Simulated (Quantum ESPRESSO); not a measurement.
# AlGaN2 ([0001] superlattice of 3 + 3 bilayers, cell built by hand): band edges, effective masses and transport, part 4 of 7

Aim: where do the bands of AlGaN2 ([0001] superlattice of 3 + 3 bilayers, cell built by hand) have their extrema, how heavy are electrons and holes, and what Seebeck coefficient follows?

Quantum ESPRESSO 7.5; DFT PBEsol, scalar-relativistic, plane waves, GBRV ultrasoft pseudopotentials.

So far, gap on the ground-state mesh (eV): step 2 (a first look on a coarse mesh) 2.63; step 3 (relaxing the structure) 2.57. The relaxed cell has a = 3.148, c = 15.273 Å (conventional setting).

The structure was built from a prototype and need not be the compound's stable phase.

**5. Band mesh and path**

A mesh of 18×18×4 points at fixed density shows where the extrema lie and feeds the interpolation.

File nscf.in:

```
&control
  verbosity = 'high'
   calculation = 'nscf'
   prefix = 'x'
   outdir = './tmp'
   pseudo_dir = './pseudo'
/
&system
  nbnd = 66
   ibrav = 0
   nat = 12
   ntyp = 3
   ecutwfc = 45.0
   ecutrho = 270.0
   occupations = 'fixed'
/
&electrons
  diago_full_acc = .true.
  diago_thr_init = 1.0d-9
   conv_thr = 1.0d-12
   mixing_beta = 0.7
   electron_maxstep = 100
/
ATOMIC_SPECIES
 Ga     69.7230  Ga.upf
 Al     26.9815  Al.upf
 N      14.0070  N.upf
CELL_PARAMETERS angstrom
     3.147658776    0.000000000    0.000000000
    -1.573829388    2.725952463    0.000000000
     0.000000000    0.000000000   15.273368011
ATOMIC_POSITIONS crystal
 Ga     0.333333333   0.666666667  -0.004385353
 Ga     0.666666667   0.333333333   0.166131537
 Ga     0.333333333   0.666666667   0.336929930
 Al     0.666666667   0.333333333   0.503253490
 Al     0.333333333   0.666666667   0.665886182
 Al     0.666666667   0.333333333   0.828293115
 N      0.333333333   0.666666667   0.123793206
 N      0.666666667   0.333333333   0.294358840
 N      0.333333333   0.666666667   0.465510708
 N      0.666666667   0.333333333   0.627535432
 N      0.333333333   0.666666667   0.790095267
 N      0.666666667   0.333333333   0.952597647
K_POINTS automatic
 18 18 4 0 0 0
```

On the command line:

```sh
$ OMP_NUM_THREADS=1 mpirun -n 4 pw.x -nk 4 -in nscf.in > nscf.out
```

Output:

```text
[banner, memory and clock lines left out]
Program PWSCF v.7.5

     Atomic positions and unit cell read from directory:
     ./tmp/x.save/

     Message from routine setup:
     using ibrav=0 with symmetry is DISCOURAGED, use correct ibrav instead

     G-vector sticks info

     bravais-lattice index     =            0
     lattice parameter (alat)  =       5.9482  a.u.
     unit-cell volume          =     884.3768 (a.u.)^3
     number of atoms/cell      =           12
     number of atomic types    =            3
     number of electrons       =        96.00
     number of Kohn-Sham states=           66
     kinetic-energy cutoff     =      45.0000  Ry
     charge density cutoff     =     270.0000  Ry
     Exchange-correlation= SLA  PW   PSX  PSC
                           (   1   4  10   8   0   0   0)

     celldm(1)=   5.948213  celldm(2)=   0.000000  celldm(3)=   0.000000
     celldm(4)=   0.000000  celldm(5)=   0.000000  celldm(6)=   0.000000

     crystal axes: (cart. coord. in units of alat)
               a(1) = (   1.000000   0.000000   0.000000 )
               a(2) = (  -0.500000   0.866025   0.000000 )
               a(3) = (   0.000000   0.000000   4.852295 )

     reciprocal axes: (cart. coord. in units 2 pi/alat)
               b(1) = (  1.000000  0.577350 -0.000000 )
               b(2) = (  0.000000  1.154701  0.000000 )
               b(3) = (  0.000000 -0.000000  0.206088 )

     PseudoPot. # 1 for Ga read from file:
     ./pseudo/Ga.upf
     Pseudo is Ultrasoft + core correction, Zval = 19.0
     Using radial grid of  871 points,  6 beta functions with:
                l(1) =   0
                l(2) =   0
                l(3) =   1
                l(4) =   1
                l(5) =   2
                l(6) =   2
     Q(r) pseudized with  8 coefficients,  rinner =    1.250   1.250   1.250
                                                       1.250   1.250

     PseudoPot. # 2 for Al read from file:
     ./pseudo/Al.upf
     Pseudo is Ultrasoft + core correction, Zval =  3.0
     Using radial grid of  893 points,  3 beta functions with:
                l(1) =   0
                l(2) =   1
                l(3) =   2
     Q(r) pseudized with  8 coefficients,  rinner =    0.900   0.900   0.900
                                                       0.900   0.900

     PseudoPot. # 3 for N  read from file:
     ./pseudo/N.upf
     Pseudo is Ultrasoft + core correction, Zval =  5.0
     Using radial grid of  729 points,  4 beta functions with:
                l(1) =   0
                l(2) =   0
                l(3) =   1
                l(4) =   1
     Q(r) pseudized with  8 coefficients,  rinner =    0.900   0.900   0.900

     atomic species   valence    mass     pseudopotential
     Ga               19.00    69.72300     Ga( 1.00)
     Al                3.00    26.98150     Al( 1.00)
     N                 5.00    14.00700     N ( 1.00)

      6 Sym. Ops. (no inversion) found

   Cartesian axes

     site n.     atom                  positions (alat units)
         1        Ga     tau(   1) = (  -0.0000000   0.5773503  -0.0212790  )
         2        Ga     tau(   2) = (   0.5000000   0.2886751   0.8061192  )
         3        Ga     tau(   3) = (  -0.0000000   0.5773503   1.6348833  )
         4        Al     tau(   4) = (   0.5000000   0.2886751   2.4419342  )
         5        Al     tau(   5) = (  -0.0000000   0.5773503   3.2310760  )
         6        Al     tau(   6) = (   0.5000000   0.2886751   4.0191223  )
         7        N      tau(   7) = (  -0.0000000   0.5773503   0.6006811  )
         8        N      tau(   8) = (   0.5000000   0.2886751   1.4283158  )
         9        N      tau(   9) = (  -0.0000000   0.5773503   2.2587951  )
        10        N      tau(  10) = (   0.5000000   0.2886751   3.0449869  )
        11        N      tau(  11) = (  -0.0000000   0.5773503   3.8337751  )
        12        N      tau(  12) = (   0.5000000   0.2886751   4.6222845  )

   Crystallographic axes

     site n.     atom                  positions (cryst. coord.)
         1        Ga     tau(   1) = (  0.3333333  0.6666667 -0.0043854  )
         2        Ga     tau(   2) = (  0.6666667  0.3333333  0.1661315  )
         3        Ga     tau(   3) = (  0.3333333  0.6666667  0.3369299  )
         4        Al     tau(   4) = (  0.6666667  0.3333333  0.5032535  )
         5        Al     tau(   5) = (  0.3333333  0.6666667  0.6658862  )
         6        Al     tau(   6) = (  0.6666667  0.3333333  0.8282931  )
         7        N      tau(   7) = (  0.3333333  0.6666667  0.1237932  )
         8        N      tau(   8) = (  0.6666667  0.3333333  0.2943588  )
         9        N      tau(   9) = (  0.3333333  0.6666667  0.4655107  )
        10        N      tau(  10) = (  0.6666667  0.3333333  0.6275354  )
        11        N      tau(  11) = (  0.3333333  0.6666667  0.7900953  )
        12        N      tau(  12) = (  0.6666667  0.3333333  0.9525976  )

     number of k points=   138
                       cart. coord. in units 2pi/alat
        k(    1) = (   0.0000000   0.0000000   0.0000000), wk =   0.0015432
        k(    2) = (   0.0000000   0.0000000   0.0515220), wk =   0.0030864
        k(    3) = (   0.0000000   0.0000000  -0.1030440), wk =   0.0015432
        k(    4) = (   0.0000000   0.0641500   0.0000000), wk =   0.0092593
        k(    5) = (   0.0000000   0.0641500   0.0515220), wk =   0.0092593
        k(    6) = (   0.0000000   0.0641500  -0.1030440), wk =   0.0092593
        [...]

                       cryst. coord.
        k(    1) = (   0.0000000   0.0000000   0.0000000), wk =   0.0015432
        k(    2) = (   0.0000000   0.0000000   0.2500000), wk =   0.0030864
        k(    3) = (   0.0000000   0.0000000  -0.5000000), wk =   0.0015432
        k(    4) = (   0.0000000   0.0555556   0.0000000), wk =   0.0092593
        k(    5) = (   0.0000000   0.0555556   0.2500000), wk =   0.0092593
        k(    6) = (   0.0000000   0.0555556  -0.5000000), wk =   0.0092593
        [...]

     Dense  grid:    66247 G-vectors     FFT dimensions: (  32,  32, 160)

     Smooth grid:    36063 G-vectors     FFT dimensions: (  25,  25, 125)

     Dynamical RAM for                 wfc:       4.54 MB

     Dynamical RAM for     wfc (w. buffer):       4.54 MB

     Dynamical RAM for           str. fact:       3.03 MB

     Dynamical RAM for           local pot:       0.00 MB

     Dynamical RAM for          nlocal pot:       8.87 MB

     Dynamical RAM for                qrad:       3.96 MB

     Dynamical RAM for          rho,v,vnew:       6.78 MB

     Dynamical RAM for           G-vectors:       4.07 MB

     Dynamical RAM for          h,s,v(r/c):       0.80 MB

     Dynamical RAM for          <psi|beta>:       0.13 MB

     Dynamical RAM for                 psi:       9.08 MB

     Dynamical RAM for                hpsi:       9.08 MB

     Dynamical RAM for                spsi:       9.08 MB

     Dynamical RAM for      wfcinit/wfcrot:       9.18 MB

     Dynamical RAM for           addusdens:      49.28 MB

     The potential is recalculated from file :
     ./tmp/x.save/charge-density

     Starting wfcs are   72 randomized atomic wfcs

     Band Structure Calculation
     Davidson diagonalization with overlap

     Computing kpt #:     1  of    35 on this pool

     Computing kpt #:     2  of    35 on this pool

     Computing kpt #:     3  of    35 on this pool

     Computing kpt #:     4  of    35 on this pool

     Computing kpt #:     5  of    35 on this pool

     Computing kpt #:     6  of    35 on this pool

     Computing kpt #:     7  of    35 on this pool

     Computing kpt #:     8  of    35 on this pool

     Computing kpt #:     9  of    35 on this pool

     Computing kpt #:    10  of    35 on this pool

     Computing kpt #:    11  of    35 on this pool

     Computing kpt #:    12  of    35 on this pool

     Computing kpt #:    13  of    35 on this pool

     Computing kpt #:    14  of    35 on this pool

     Computing kpt #:    15  of    35 on this pool

     Computing kpt #:    16  of    35 on this pool

[...]
Computing kpt #:    28  of    35 on this pool

     Computing kpt #:    29  of    35 on this pool

     Computing kpt #:    30  of    35 on this pool

     Computing kpt #:    31  of    35 on this pool

     Computing kpt #:    32  of    35 on this pool

     Computing kpt #:    33  of    35 on this pool

     Computing kpt #:    34  of    35 on this pool

     Computing kpt #:    35  of    35 on this pool

     ethr =  1.00E-09,  avg # of iterations = 36.8

     End of band structure calculation

          k = 0.0000 0.0000 0.0000 (  4537 PWs)   bands (ev):

   -83.3167 -83.3111 -83.3111 -83.1932 -83.1867 -83.1867 -83.0835 -83.0804
   -83.0804  -6.7442  -6.3306  -6.2342  -5.8590  -5.4518  -4.6910  -4.2025
    -4.2025  -4.0785  -4.0785  -4.0081  -3.9551  -3.9551  -3.9109  -3.9109
    -3.7738  -3.7738  -3.6599  -3.6599  -3.6056  -2.8813   2.2826   3.9058
     4.0114   6.8649   6.8995   7.7811   7.7811   8.0511   8.0511   8.3097
     8.3097   8.5463   8.5463   8.8881   8.8881   8.9968   9.2349   9.2349
    11.8015  13.3192  13.5718  13.9714  14.6726  14.9808  17.9931  18.0039
    18.6688  18.9947  19.0881  19.3935  19.3935  19.4301  19.4301  19.5230
    19.5230  20.3036

          k = 0.0000 0.0000 0.0515 (  4526 PWs)   bands (ev):

   -83.3167 -83.3111 -83.3111 -83.1931 -83.1867 -83.1867 -83.0834 -83.0803
   -83.0803  -6.7365  -6.4010  -6.1381  -5.8926  -5.4530  -4.6927  -4.2025
    -4.2025  -4.0785  -4.0785  -4.0196  -3.9551  -3.9551  -3.9109  -3.9109
    -3.7738  -3.7738  -3.6599  -3.6599  -3.5736  -2.9012   2.3697   3.3899
     4.6251   6.1469   7.5809   7.7820   7.7820   8.0461   8.0461   8.3210
     8.3210   8.5361   8.5361   8.8132   8.8917   8.8917   9.2342   9.2342
    11.9342  13.0331  13.7415  14.0153  14.6658  14.9714  17.9408  18.0588
    18.5125  18.9269  19.3519  19.3519  19.4193  19.4534  19.4534  19.5889
    19.5889  20.0556

          k = 0.0000 0.0000-0.1030 (  4502 PWs)   bands (ev):

[...]
19.6950  19.8912

          k = 0.0000 0.0642 0.0000 (  4523 PWs)   bands (ev):

[...]
19.6220  20.3211

     [... levels at further points cut ...]
          k =-0.2778-0.5453 0.0515 (  4470 PWs)   bands (ev):

   -83.3165 -83.3120 -83.3117 -83.1929 -83.1876 -83.1873 -83.0832 -83.0812
   -83.0810  -5.7628  -5.6408  -5.3494  -4.7979  -4.1205  -4.0268  -3.9891
    -3.9737  -3.9190  -3.9051  -3.8812  -3.8346  -3.8111  -3.7753  -3.7487
    -3.7200  -3.6824  -3.2770  -2.1928  -2.0950  -1.9322   3.0411   3.2020
     3.4522   3.7884   3.9572   4.3550   4.4544   4.7570   4.8534   5.3876
     5.9987   6.0278   6.4450   6.7184   6.8405   7.3334   7.6373   7.8323
    14.0553  14.7447  15.2872  15.6627  16.2253  16.4229  16.7023  16.8437
    17.1724  17.4473  17.7660  18.1660  18.3280  18.5615  18.8058  19.9011
    20.0385  20.1085

     highest occupied, lowest unoccupied level (ev):     9.2349   11.8015

     XML data file, pseudopotentials, collected wavefunctions
```

Elapsed: 5.2 min, on 4 MPI ranks of Arm Neoverse N1, shared host; peak memory 0.11 GiB.

Numbers from this step:

```
gap on the band mesh : 2.567 eV
```

(Part 4 of 7 ends here.)

[Launcher and loader lines and one remark on files are left out of these logs.]

[Logs are printed without paths, hosts, clocks, repeated set-up lines and the standing remarks that a program may print on its own settings, such as how far it seeks lower states.]

[Hosts, paths, dates, database ids (printed as entryN), source tags and the programs' standing remarks are cut or masked in the printed files.]
